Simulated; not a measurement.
# Random alloy of the monoclinic HfO2-TiO2 line, x = 0.1875 (96 atoms): from LDA to hybrid functionals, part 3 of 3

Wanted: a ladder of functionals for random alloy of the monoclinic HfO2-TiO2 line, x = 0.1875 (96 atoms) at one geometry.

Kohn-Sham DFT, PBE, PAW (set soft_2), plane waves.

The cell: 26 Hf, 6 Ti and 64 O. The host structure and its lattice constant were typed by rule, without a check against the phase diagram. The Brillouin zone is sampled at Γ only, in a cell whose shortest periodic width is 10 Å. Spin–orbit coupling is left out.

So far. Step 6 (Functional PBEsol): Forces differ from the reference by 48 meV/Å r.m.s., 7.7 % of their size; the pressure by -7.4 GPa and the gap by -0.018 eV. Step 7 (A changed input): The fault in the input: a cutoff far too low (basis.ecutwfc = "120 eV"). The fix is to take out basis.ecutwfc.

## (8) The ladder side by side

Differences are against the plane-wave reference (Kohn-Sham DFT, PBE, PAW (set soft_2), plane waves), whose r.m.s. force component is 0.620 eV/Å. Times are for 4 threads of AMD EPYC 9B45 (Zen 5), shared host. The reference's time includes grids, which some other runs skip.

```csv
run,"Δ force, r.m.s. (meV/Å)",share of r.m.s. force (%),Δ pressure (GPa),Δ gap (eV),cycles,time,host memory (GiB)
reference,-,-,-,-,12,18 s,2.2
functional HSE06,102,16.4,-6.14,1.47,29,5 min,5.4
functional r2SCAN (500 eV),37.7,6.08,-5.57,0.307,12,25 s,3.8
functional LDA,90.4,14.6,-13.6,-0.0661,13,13 s,2.1
functional PBEsol,48.0,7.74,-7.41,-0.0177,13,14 s,2.2
```

## (9) What the reference run shows

The comparisons rest on this run, so its electronic structure is set out here.

Neighbours are counted within 2.82 Å (O-Hf), 2.64 Å (O-Ti).

Length of the force by element and coordination:

| element | coordination | atoms | mean length of the force (eV/Å) | spread | least | most |
| --- | --- | --- | --- | --- | --- | --- |
| Hf | all | 26 | 1.00 | 0.369 | 0.387 | 1.77 |
| O | all | 64 | 0.938 | 0.523 | 0.134 | 2.54 |
| O | 3 | 32 | 1.02 | 0.616 | 0.174 | 2.54 |
| O | 4 | 32 | 0.859 | 0.394 | 0.134 | 1.73 |
| Ti | all | 6 | 1.06 | 0.277 | 0.548 | 1.45 |

Löwdin charges by element and coordination (they lack the spilled electrons, 0.031 e an atom on average):

```
element  coordination  atoms  mean charge (e)  spread   least    most
     Hf           all     26             1.41  0.0075    1.39    1.42
      O           all     64           -0.660  0.0255  -0.697  -0.618
      O             3     32           -0.635  0.0083  -0.648  -0.618
      O             4     32           -0.684  0.0064  -0.697  -0.671
     Ti           all      6             1.43  0.0042    1.42    1.43
```

States in the cell by windows of 1 eV, zero at the Fermi level; the larger projections on atomic orbitals stand beside the total:

| from (eV) | to (eV) | total | O p | Hf d | Hf f | Ti d |
| --- | --- | --- | --- | --- | --- | --- |
| -14 | -11 | 0.0 | 0.0 | 0.0 | 0.0 | 0.0 |
| -11 | -10 | 302.8 | 1.2 | 0.1 | 301.0 | 0.0 |
| -10 | -9 | 61.3 | 0.2 | 0.0 | 60.8 | 0.0 |
| -9 | -6 | 0.0 | 0.0 | 0.0 | 0.0 | 0.0 |
| -6 | -5 | 11.9 | 8.2 | 2.3 | 0.0 | 0.2 |
| -5 | -4 | 74.8 | 52.9 | 15.5 | 0.2 | 2.5 |
| -4 | -3 | 66.6 | 49.6 | 10.2 | 0.3 | 3.0 |
| -3 | -2 | 81.4 | 67.0 | 7.9 | 0.4 | 2.7 |
| -2 | -1 | 89.3 | 77.5 | 6.3 | 0.4 | 2.6 |
| -1 | 0 | 59.6 | 55.4 | 1.9 | 0.2 | 1.0 |
| 0 | 1 | 0.4 | 0.4 | 0.0 | 0.0 | 0.0 |
| 1 | 2 | 0.1 | 0.0 | 0.0 | 0.0 | 0.1 |
| 2 | 3 | 27.0 | 3.5 | 0.8 | 0.0 | 22.1 |
| 3 | 4 | 21.2 | 3.4 | 1.4 | 0.0 | 14.9 |
| 4 | 5 | 25.6 | 4.1 | 12.7 | 0.0 | 7.2 |

The curve was stored every 0.100 eV, coarse against its broadening of 0.08 eV, so these counts are rough.

With fixed occupations the program's Fermi level is the highest filled level; weight inside the gap is the broadening of levels at its edges.

Between -26 and -14 eV lie 128 more states.

The stored curve holds about 876 of the 1132 electrons; the rest, give or take the few that broadening carries across the Fermi level, lie in deeper levels below its range.

The levels nearest the highest filled one (over half full), pooled over k-points and spins:

```
level less the highest filled one (eV)  occupation
                                -0.436           2
                                -0.416           2
                                -0.395           2
                                -0.198           2
                                -0.143           2
                                     0           2
                                  2.15           0
                                  2.23           0
                                  2.28           0
                                  2.36           0
                                  2.38           0
                                  2.41           0
```

Electrostatic potential energy in the bc plane at fractional x = 0.135, with atoms of Hf and Ti within 0.2 Å of it. With pseudopotentials it is smooth inside the atoms' cores, unlike the true potential.

Values in eV, 13 rows by 16 columns, each cell a mean:
```
 15  15  10  -1   2  13  17  17  16  15  13   4   6  15  17  17
 18  15  -7 -23 -23   3  17  19  19  16  -1 -24 -21   6  18  19
 17  15   2 -16 -13   9  17  18  18  16   6 -14 -11  10  18  18
  6  11  15  13  15  17  17  13   8  13  15  15  15  17  16  11
-22 -12  12  18  19  18  12 -12 -21 -10  12  18  19  18  12 -14
-22 -12  12  18  19  18  11 -15 -22 -13  11  17  18  18  12 -13
  8  12  15  14  14  17  16  11   5  11  14  12  13  16  16  12
 18  16   4 -14 -11   9  17  19  18  15   2 -17 -13   9  17  19
 18  15  -6 -23 -23   2  17  19  18  14  -7 -23 -23   3  17  19
 15  15  10  -2   0  13  17  17  15  15  10  -1   2  13  17  17
 -9   3  14  17  17  18  14   1 -10   1  14  17  18  18  14   1
-22 -17  11  18  19  18  10 -19 -22 -18  10  18  19  18  10 -19
-12   0  14  16  17  18  14   0 -12   0  14  17  18  18  14  -2
```
Columns run along b (10.3 Å; values clipped at the 3rd and 97th percentile), rows up along c (10.5 Å). Atoms in or near the plane, at fractional coordinates: Hf at (0.02, 0.10), Hf at (0.23, 0.35), Hf at (0.02, 0.61), Hf at (0.23, 0.86), Hf at (0.52, 0.10), Hf at (0.73, 0.35), Hf at (0.52, 0.60), Ti at (0.73, 0.85).

Valence density in the bc plane at fractional x = 0.135, with atoms of Hf and Ti within 0.2 Å of it. It is the smooth field of the valence electrons, not physical close to the nuclei.

Values in e/Å³, 13 rows by 16 columns, each cell a mean:
```
 0  0  0  1  1  0  0  0  0  0  0  0  0  0  0  0
 0  0  2 19 12  1  0  0  0  0  1  7  5  0  0  0
 0  0  1  7  5  0  0  0  0  0  0  3  2  0  0  0
 0  0  0  0  0  0  0  0  0  0  0  0  0  0  0  0
16  4  0  0  0  0  0  4 14  4  0  0  0  0  0  4
15  4  0  0  0  0  0  5 17  4  0  0  0  0  0  4
 0  0  0  0  0  0  0  0  1  0  0  0  0  0  0  0
 0  0  1  6  4  0  0  0  0  0  1  7  5  0  0  0
 0  0  2 19 14  1  0  0  0  0  2 19 12  1  0  0
 0  0  0  2  1  0  0  0  0  0  0  1  1  0  0  0
 3  1  0  0  0  0  0  1  4  1  0  0  0  0  0  1
24  6  0  0  0  0  0  6 24  7  0  0  0  0  0  7
 5  1  0  0  0  0  0  1  4  1  0  0  0  0  0  1
```
Columns run along b (10.3 Å), rows up along c (10.5 Å). Atoms in or near the plane, at fractional coordinates: Hf at (0.02, 0.10), Hf at (0.23, 0.35), Hf at (0.02, 0.61), Hf at (0.23, 0.86), Hf at (0.52, 0.10), Hf at (0.73, 0.35), Hf at (0.52, 0.60), Ti at (0.73, 0.85).

Mean Löwdin charges: Hf +1.41, O -0.66, Ti +1.43 e. The largest share in the top eV of filled states is O p (94 % of the projected weight), and in the lowest eV of empty states Ti d (82 % of the projected weight).

## (10) Structure statistics

These statistics describe the geometry on which the runs were made.

Density 9.08 g/cm³, 11.34 Å³ an atom.

Pair distribution functions g(r), in bins of 0.2 Å:

```
r (Å)  total   O-O  O-Hf  O-Ti  Hf-Hf  Hf-Ti  Ti-Ti
 1.90   0.22  0.00  0.47  0.58   0.00   0.00   0.00
 2.10   3.30  0.00  7.54  6.92   0.00   0.00   0.00
 2.30   1.12  0.00  2.44  2.94   0.00   0.00   0.00
 2.50   0.97  2.19  0.00  0.00   0.00   0.00   0.00
 2.70   1.07  2.40  0.00  0.00   0.00   0.00   0.00
 2.90   1.24  2.79  0.00  0.00   0.00   0.00   0.00
 3.10   0.13  0.30  0.00  0.00   0.00   0.00   0.00
 3.30   0.57  0.60  0.00  0.00   3.00   1.77   4.36
 3.50   1.20  0.81  0.52  0.54   5.04   6.70   2.05
 3.70   1.14  0.91  1.62  1.71   0.00   0.00   0.00
 3.90   1.46  1.09  1.46  1.18   3.33   2.18   6.33
 4.10   0.90  1.38  0.54  0.54   0.32   0.69   0.00
 4.30   0.97  0.32  1.85  1.96   0.00   0.00   0.00
 4.50   1.35  0.53  2.33  2.42   0.69   0.55   1.18
 4.70   0.67  1.07  0.44  0.40   0.00   0.00   0.00
 4.90   0.82  0.26  1.58  1.61   0.00   0.00   0.00
 5.10   1.03  1.54  0.27  0.26   2.05   2.12   1.81
 5.30   1.23  1.94  0.56  0.75   0.92   1.20   0.00
 5.50   1.00  1.12  1.16  0.97   0.00   0.00   0.00
 5.70   1.07  0.87  1.06  1.11   1.86   2.17   0.73
 5.90   0.82  0.77  0.84  0.81   0.89   0.97   0.69
 6.10   0.93  1.21  0.66  0.72   0.89   0.74   0.65
 6.30   0.94  1.41  0.39  0.34   1.27   1.20   2.42
 6.50   1.08  0.42  1.56  1.52   1.79   2.03   1.15
 6.70   1.04  1.18  0.92  0.87   1.00   1.05   0.53
 6.90   0.97  0.34  1.78  1.79   0.25   0.30   0.00
 7.10   0.57  0.64  0.53  0.61   0.38   0.59   0.00
 7.30   1.48  1.59  1.16  1.11   2.22   2.82   0.00
```

Bonds by pair of elements; cutoffs follow the first minimum of g(r), held within bounds set by covalent radii, and pairs that aren't listed don't count as bonded:

| pair A-B | cutoff (Å) | bonds | mean length (Å) | spread (Å) | shortest (Å) | B about A | A about B |
| --- | --- | --- | --- | --- | --- | --- | --- |
| O-Hf | 2.82 | 182 | 2.13 | 0.079 | 1.98 | 2.84 | 7 |
| O-Ti | 2.64 | 42 | 2.13 | 0.084 | 1.99 | 0.656 | 7 |

How many atoms have how many bonded neighbours:

| element | mean | 3 | 4 | 7 |
| --- | --- | --- | --- | --- |
| Hf | 7 | 0 | 0 | 26 |
| O | 3.5 | 32 | 32 | 0 |
| Ti | 7 | 0 | 0 | 6 |

First main peaks of g(r), for some of the pairs, lie near 2.13 Å (O-Hf), 2.13 Å (O-Ti), 3.41 Å (Hf-Hf) and 3.44 Å (Hf-Ti). Counting bonds as in the table, all Hf atoms have 7, 50 % of O atoms have 3 and as many 4 and all Ti atoms have 7 bonded neighbours.

A closer look about O42, which bears the longest force: 13 atoms, nearest first, numbered in the order of the input, with positions taken from that point.

```
atom      x      y      z  distance (Å)  bonds  Löwdin charge (e)     Fx     Fy  Fz (eV/Å)
 O42   0.00   0.00   0.00          0.00      3              -0.63   1.28   1.96      -0.99
Hf38  -1.18  -1.45   0.68          1.99      7               1.41  -1.10  -0.40      -0.09
Ti61   1.67   1.11   0.27          2.02      7               1.42  -0.47   0.85      -0.34
Ti27  -0.74   0.71  -1.91          2.17      7               1.43   0.87  -0.43      -0.01
 O36  -2.31  -0.41  -0.94          2.53      4              -0.68   0.56   0.63      -0.15
 O56   0.98   1.78  -1.61          2.60      3              -0.63  -0.35  -0.12       0.06
 O43  -0.45  -0.80   2.55          2.71      3              -0.62  -0.33   0.25       0.28
 O89   0.55  -2.51   0.99          2.75      3              -0.62  -0.71   0.11      -0.45
 O31   0.42  -0.80  -2.63          2.78      3              -0.64  -0.95   1.35       1.08
 O93   2.31  -0.32   1.67          2.87      4              -0.68  -0.12   0.38      -0.66
 O65   0.58   2.63   1.00          2.87      3              -0.63  -1.13  -0.68      -1.45
 O84   2.75  -0.43  -0.93          2.93      4              -0.69  -0.06   0.55       0.39
 O22  -1.84   2.24  -0.72          2.98      4              -0.69   1.13   0.16       0.71
```

The column of bonds counts only the pairs O-Hf within 2.82 Å, O-Ti within 2.64 Å; other neighbours, such as metal atoms beside each other in a compound, aren't counted, and periodic images can show an atom twice.

## (11) Outcome

* free energy per atom: -4794.0628 eV/atom
* density: 9.082 g/cm³
* pressure: 4.216 GPa
* r.m.s. force component: 0.6201 eV/Å
* gap (highest filled to lowest empty level): 2.149 eV
* wall time of the 6 DFT runs: 6.2 min

In order of size, the gap is 2.08 eV (LDA), 2.13 eV (PBEsol), 2.15 eV (PBE), 2.46 eV (r2SCAN) and 3.62 eV (HSE06). Among the changes of functional, dispersion, potentials or spin set against this reference, functional HSE06 moves the forces most, by 102 meV/Å r.m.s. (16 %). The gap changes by +1.47 eV with HSE06.

Filled and empty levels are parted by 2.15 eV at Γ alone; the mesh holds the band edges only if they fold onto it, so the gap at this level can be narrower or closed. Counting bonds as in the table, all Hf atoms have 7, 50 % of O atoms have 3 and as many 4 and all Ti atoms have 7 bonded neighbours.

**Limits.** The geometry was built by rule, was displaced at random and isn't relaxed at this level: its force components are 0.62 eV/Å r.m.s. The pressure of 4.2 GPa belongs to a cell and atoms that aren't relaxed at this level.

[Logs are printed without paths, hosts, clocks, repeated set-up lines and the standing remarks that a program may print on its own settings, such as how far it seeks lower states.]

[Hosts, paths, dates, database ids (printed as entryN), source tags and the programs' standing remarks are cut or masked in the printed files.]
